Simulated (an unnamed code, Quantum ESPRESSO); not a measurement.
# 1T-TiO2, 1 layer in an electric field, part 2 of 6

Wanted: polarisability and gap of 1T-TiO2, 1 layer against a perpendicular field.

Quantum ESPRESSO 7.5; plane-wave DFT, PBE, GBRV ultrasoft pseudopotentials; geometry and cross-check by the unnamed code with PAW datasets.

So far: The starting structure; Relaxation with the unnamed code.

## Step 3: SCF with pw.x: no field

The zero-field run is the reference. tefield and dipfield are on already, so that all runs share k-points and boundary.

Level of this step: plane-wave DFT, PBE, GBRV ultrasoft pseudopotentials (Quantum ESPRESSO 7.5).

f0.in

```
&control
  prefix = 'f0'
  outdir = './out'
  pseudo_dir = './pseudo'
  calculation = 'scf'
  tprnfor = .true.
  tefield = .true.
  dipfield = .true.
/
&system
  ibrav = 0
  nat = 3
  ntyp = 2
  ecutwfc = 40
  ecutrho = 200
  occupations = 'smearing'
  smearing = 'fd'
  degauss = 0.004
  edir = 3
  emaxpos = 0.97
  eopreg = 0.04
  eamp = 0.0
/
&electrons
  conv_thr = 1e-09
  mixing_beta = 0.4
  electron_maxstep = 120
  mixing_mode = 'plain'
/
ATOMIC_SPECIES
  O   15.9990  o_pbe_v1.2.uspp.F.UPF
  Ti  47.8670  ti_pbe_v1.4.uspp.F.UPF
CELL_PARAMETERS angstrom
  2.98947472923960 -0.00000000000000 -0.00000000000000
  -1.49473736461980 2.58896105949310 -0.00000000000000
  -0.00000000000000 -0.00000000000000 19.46119212310000
ATOMIC_POSITIONS crystal
  O   0.666666666667 0.333333333333 0.450431502381
  Ti  -0.000000000000 -0.000000000000 0.499999982143
  O   0.333333333333 0.666666666667 0.549568515476
K_POINTS automatic
  12 12 1 0 0 0
```

On the command line:

```
> OMP_NUM_THREADS=1 mpirun -n 4 pw.x -nk 4 -in f0.in > f0.out
```

The log of the run:

```text
Program PWSCF v.7.5 starts
[citation notice left out]

     Parallel version (MPI & OpenMP), running on       4 processor cores
     Number of MPI processes:                 4
     Threads/MPI process:                     1

     MPI processes distributed on     1 nodes
[...]
Current dimensions of program PWSCF are:
     Max number of different atomic species (ntypx) = 10
     Max number of k-points (npk) =  40000
     Max angular momentum in pseudopotentials (lmaxx) =  4
     Presently no symmetry can be used with electric field

     K-points division:     npool     =       4
     Subspace diagonalization in iterative solution of the eigenvalue problem:
     a serial algorithm will be used

     G-vector sticks info
     --------------------
     sticks:   dense  smooth     PW     G-vecs:    dense   smooth      PW
     Sum         439     361    121                48615    34805    7083

     Using Slab Decomposition

     bravais-lattice index     =            0
     lattice parameter (alat)  =       5.6493  a.u.
     unit-cell volume          =    1016.4510 (a.u.)^3
     number of atoms/cell      =            3
     number of atomic types    =            2
     number of electrons       =        24.00
     number of Kohn-Sham states=           16
     kinetic-energy cutoff     =      40.0000  Ry
     charge density cutoff     =     200.0000  Ry
     scf convergence threshold =      1.0E-09
     mixing beta               =       0.4000
     number of iterations used =            8  plain     mixing
     Exchange-correlation=  SLA  PW   PBX  PBC
                           (   1   4   3   4   0   0   0)

     celldm(1)=   5.649288  celldm(2)=   0.000000  celldm(3)=   0.000000
     celldm(4)=   0.000000  celldm(5)=   0.000000  celldm(6)=   0.000000

     crystal axes: (cart. coord. in units of alat)
               a(1) = (   1.000000  -0.000000  -0.000000 )
               a(2) = (  -0.500000   0.866025  -0.000000 )
               a(3) = (  -0.000000  -0.000000   6.509904 )

     reciprocal axes: (cart. coord. in units 2 pi/alat)
               b(1) = (  1.000000  0.577350  0.000000 )
               b(2) = (  0.000000  1.154701  0.000000 )
               b(3) = (  0.000000  0.000000  0.153612 )

     PseudoPot. # 1 for O  read from file:
     ./pseudo/o_pbe_v1.2.uspp.F.UPF
     Pseudo is Ultrasoft + core correction, Zval =  6.0
     Generated by new atomic code, or converted to UPF format
     Using radial grid of  737 points,  5 beta functions with:
                l(1) =   0
                l(2) =   0
                l(3) =   1
                l(4) =   1
                l(5) =   2
     Q(r) pseudized with  8 coefficients,  rinner =    0.900   0.900   0.900
                                                       0.900   0.900

     PseudoPot. # 2 for Ti read from file:
     ./pseudo/ti_pbe_v1.4.uspp.F.UPF
     Pseudo is Ultrasoft + core correction, Zval = 12.0
     Generated by new atomic code, or converted to UPF format
     Using radial grid of  851 points,  6 beta functions with:
                l(1) =   0
                l(2) =   0
                l(3) =   1
                l(4) =   1
                l(5) =   2
                l(6) =   2
     Q(r) pseudized with  6 coefficients,  rinner =    1.000   1.000   1.000
                                                       1.000   1.000

     atomic species   valence    mass     pseudopotential
     O                 6.00    15.99900     O ( 1.00)
     Ti               12.00    47.86700     Ti( 1.00)

     No symmetry found

   Cartesian axes

     site n.     atom                  positions (alat units)
         1        O      tau(   1) = (   0.5000000   0.2886751   2.9322656  )
         2        Ti     tau(   2) = (   0.0000000   0.0000000   3.2549517  )
         3        O      tau(   3) = (  -0.0000000   0.5773503   3.5776380  )

     number of k points=    74  Fermi-Dirac smearing, width (Ry)=  0.0040
                       cart. coord. in units 2pi/alat
        k(    1) = (   0.0000000   0.0000000   0.0000000), wk =   0.0138889
        k(    2) = (   0.0000000   0.0962250   0.0000000), wk =   0.0277778
        k(    3) = (   0.0000000   0.1924501   0.0000000), wk =   0.0277778
        k(    4) = (   0.0000000   0.2886751   0.0000000), wk =   0.0277778
        k(    5) = (   0.0000000   0.3849002   0.0000000), wk =   0.0277778
        k(    6) = (   0.0000000   0.4811252   0.0000000), wk =   0.0277778
        k(    7) = (   0.0000000  -0.5773503   0.0000000), wk =   0.0138889
        k(    8) = (   0.0833333   0.0481125   0.0000000), wk =   0.0277778
        k(    9) = (   0.0833333   0.1443376   0.0000000), wk =   0.0277778
        k(   10) = (   0.0833333   0.2405626   0.0000000), wk =   0.0277778
[...]
k(   74) = (  -0.5000000  -0.8660254   0.0000000), wk =   0.0138889

     Dense  grid:    48615 G-vectors     FFT dimensions: (  25,  25, 180)

     Smooth grid:    34805 G-vectors     FFT dimensions: (  24,  24, 150)

     Check: negative core charge=   -0.000002

     Initial potential from superposition of free atoms

     starting charge      23.0000, renormalised to      24.0000

     negative rho (up, down):  4.852E-03 0.000E+00

     Adding external electric field

     Computed dipole along edir(3) :
        Dipole               -0.0000 Ry au,         -0.0000 Debye
        Dipole field         -0.0000 Ry au,

        Potential amp.        0.0000 Ry
        Total length         35.3053 bohr

     Starting wfcs are   18 randomized atomic wfcs

     Self-consistent Calculation

     iteration #  1     ecut=    40.00 Ry     beta= 0.40
     Davidson diagonalization with overlap
     ethr =  1.00E-02,  avg # of iterations =  2.0

     negative rho (up, down):  4.977E-03 0.000E+00

     Adding external electric field

     Computed dipole along edir(3) :
        Dipole               -0.0000 Ry au,         -0.0001 Debye
        Dipole field         -0.0000 Ry au,

        Potential amp.        0.0000 Ry
        Total length         35.3053 bohr

     total energy              =    -184.01492153 Ry
     estimated scf accuracy    <       0.55195492 Ry

     iteration #  2     ecut=    40.00 Ry     beta= 0.40
[...]
negative rho (up, down):  4.961E-03 0.000E+00

[...]
Dipole                0.0000 Ry au,          0.0000 Debye
[...]
total energy              =    -184.08784382 Ry
     estimated scf accuracy    <       0.65815940 Ry

     iteration #  3     ecut=    40.00 Ry     beta= 0.40
[...]
negative rho (up, down):  4.980E-03 0.000E+00

[...]
Dipole                0.0000 Ry au,          0.0001 Debye
[...]
total energy              =    -184.19534404 Ry
     estimated scf accuracy    <       0.01844970 Ry

     iteration #  4     ecut=    40.00 Ry     beta= 0.40
[...]
negative rho (up, down):  4.994E-03 0.000E+00

[...]
Dipole               -0.0001 Ry au,         -0.0001 Debye
[...]
total energy              =    -184.20064325 Ry
     estimated scf accuracy    <       0.00184007 Ry

     iteration #  5     ecut=    40.00 Ry     beta= 0.40
[...]
negative rho (up, down):  4.996E-03 0.000E+00

[...]
Dipole                0.0002 Ry au,          0.0006 Debye
[...]
total energy              =    -184.20077231 Ry
     estimated scf accuracy    <       0.00030701 Ry

     iteration #  6     ecut=    40.00 Ry     beta= 0.40
[...]
negative rho (up, down):  5.003E-03 0.000E+00

[...]
Dipole               -0.0004 Ry au,         -0.0011 Debye
[...]
total energy              =    -184.20082167 Ry
     estimated scf accuracy    <       0.00009110 Ry

     iteration #  7     ecut=    40.00 Ry     beta= 0.40
[...]
negative rho (up, down):  5.008E-03 0.000E+00

[...]
Dipole                0.0001 Ry au,          0.0003 Debye
[...]
total energy              =    -184.20082748 Ry
     estimated scf accuracy    <       0.00000935 Ry

     iteration #  8     ecut=    40.00 Ry     beta= 0.40
[...]
negative rho (up, down):  5.010E-03 0.000E+00

[...]
Dipole                0.0000 Ry au,          0.0001 Debye
[...]
total energy              =    -184.20082882 Ry
     estimated scf accuracy    <       0.00000078 Ry

     iteration #  9     ecut=    40.00 Ry     beta= 0.40
[...]
negative rho (up, down):  5.012E-03 0.000E+00

[...]
Dipole                0.0000 Ry au,          0.0000 Debye
[...]
total energy              =    -184.20082907 Ry
     estimated scf accuracy    <       0.00000030 Ry

     iteration # 10     ecut=    40.00 Ry     beta= 0.40
[...]
negative rho (up, down):  5.013E-03 0.000E+00

[...]
Dipole               -0.0000 Ry au,         -0.0000 Debye
[...]
total energy              =    -184.20082904 Ry
     estimated scf accuracy    <       0.00000012 Ry

     iteration # 11     ecut=    40.00 Ry     beta= 0.40
[...]
negative rho (up, down):  5.014E-03 0.000E+00

[...]
Dipole               -0.0000 Ry au,         -0.0000 Debye
[...]
total energy              =    -184.20082907 Ry
     estimated scf accuracy    <       0.00000001 Ry

     iteration # 12     ecut=    40.00 Ry     beta= 0.40
[...]
negative rho (up, down):  5.015E-03 0.000E+00

[...]
Dipole               -0.0000 Ry au,         -0.0000 Debye
[...]
End of self-consistent calculation

          k = 0.0000 0.0000 0.0000 (  4371 PWs)   bands (ev):

   -61.1438 -37.4174 -37.1358 -37.1358 -22.2022 -20.4236  -8.4563  -8.4409
    -8.4409  -5.4711  -5.0064  -5.0064  -2.1122  -2.1122  -0.4064   2.0804

          k = 0.0000 0.0962 0.0000 (  4364 PWs)   bands (ev):

   -61.1390 -37.4089 -37.1764 -37.1434 -22.1112 -20.4703  -8.4874  -8.3692
    -8.3590  -5.4142  -5.2690  -5.1606  -2.0124  -1.9459  -0.4336   1.8276

          k = 0.0000 0.1925 0.0000 (  4366 PWs)   bands (ev):

   -61.1260 -37.3862 -37.2854 -37.1641 -21.8638 -20.5927  -8.5587  -8.1755
    -8.0939  -6.1569  -5.4978  -5.0143  -1.8423  -1.5876  -0.5262   1.3811

          k = 0.0000 0.2887 0.0000 (  4356 PWs)   bands (ev):

   -61.1081 -37.4356 -37.3502 -37.1922 -21.5404 -20.7349  -8.5927  -7.9251
    -7.8061  -6.8493  -5.8220  -4.8648  -1.7217  -1.2636  -0.6890   1.1124

          k = 0.0000 0.3849 0.0000 (  4344 PWs)   bands (ev):

   -61.0901 -37.5772 -37.3187 -37.2202 -21.3054 -20.7740  -8.7655  -7.7724
    -7.7174  -6.8179  -6.0090  -5.0269  -1.6975  -1.0985  -0.8742   1.1700

          k = 0.0000 0.4811 0.0000 (  4352 PWs)   bands (ev):

   -61.0769 -37.6794 -37.2948 -37.2405 -21.2839 -20.6404  -9.1239  -7.6185
    -7.5593  -6.5425  -6.0438  -5.3413  -1.7904  -1.0706  -0.9843   1.3968

[...]
the Fermi energy is    -3.4047 ev

!    total energy              =    -184.20082907 Ry
     estimated scf accuracy    <          4.3E-10 Ry
     smearing contrib. (-TS)   =      -0.00000000 Ry
     internal energy E=F+TS    =    -184.20082907 Ry

     The total energy is F=E-TS. E is the sum of the following terms:
     one-electron contribution =   -1226.23803131 Ry
     hartree contribution      =     613.17102637 Ry
     xc contribution           =     -32.59820090 Ry
     ewald contribution        =     461.46437678 Ry
     electric field correction =       0.00000000 Ry

     convergence has been achieved in  12 iterations

     negative rho (up, down):  5.015E-03 0.000E+00

     Forces acting on atoms (cartesian axes, Ry/au):

     atom    1 type  1   force =    -0.00000002    0.00000002   -0.00129104
     atom    2 type  2   force =     0.00000001    0.00000000    0.00000079
     atom    3 type  1   force =     0.00000000   -0.00000002    0.00129024

     Total force =     0.001825     Total SCF correction =     0.000015

[...]
=------------------------------------------------------------------------------=
   JOB DONE.
=------------------------------------------------------------------------------=
```

This step gave:

- free energy: -2506.1800 eV
- Fermi energy: -3.405 eV
- dipole along the normal: 0 e·Å
- valence top, on the run's zero: -4.840 eV
- conduction bottom, on the run's zero: -2.112 eV
- gap by band count: 2.728 eV

The run needed 12 iterations to bring the estimated error under 1e-09 Ry; the largest force on any atom, held or free, is 0.03 eV/Å.

## Step 4: Potential by pp.x

The vacuum level is read from the electrostatic potential (plot_num = 11), averaged over planes.

f0.pot.in

```
&inputpp
  prefix = 'f0'
  outdir = './out'
  filplot = 'f0.pot.dat'
  plot_num = 11
/
```

On the command line:

```
> OMP_NUM_THREADS=1 mpirun -n 4 pp.x -in f0.pot.in > f0.pot.out
```

This step gave:

```
slope of the potential above                                          : 4.01e-6 eV/Å
upper vacuum line continued to the top atoms, over the valence top    : 8.315 eV
slope of the potential below                                          : -1.35e-5 eV/Å
lower vacuum line continued to the bottom atoms, over the valence top : 8.315 eV
vacuum level at the upper face over the valence top of the mesh       : 8.315 eV
vacuum level at the lower face over the valence top of the mesh       : 8.315 eV
```

The vacuum is flat to 0.1 meV/Å, so its level is well defined. Inside the slab the curve depends on the local part of the pseudopotentials; only the vacuum level has a meaning of its own.

[end of part 2 of 6]

[Logs are printed without paths, hosts, clocks, repeated set-up lines and the standing remarks that a program may print on its own settings, such as how far it seeks lower states.]

[Hosts, paths, dates, database ids (printed as entryN), source tags and the programs' standing remarks are cut or masked in the printed files.]

[Maps of the electrostatic potential energy from the unnamed code leave out the sawtooth potential of an applied field or a dipole correction, so their vacuum need not be flat; planar profiles and work functions include it.]
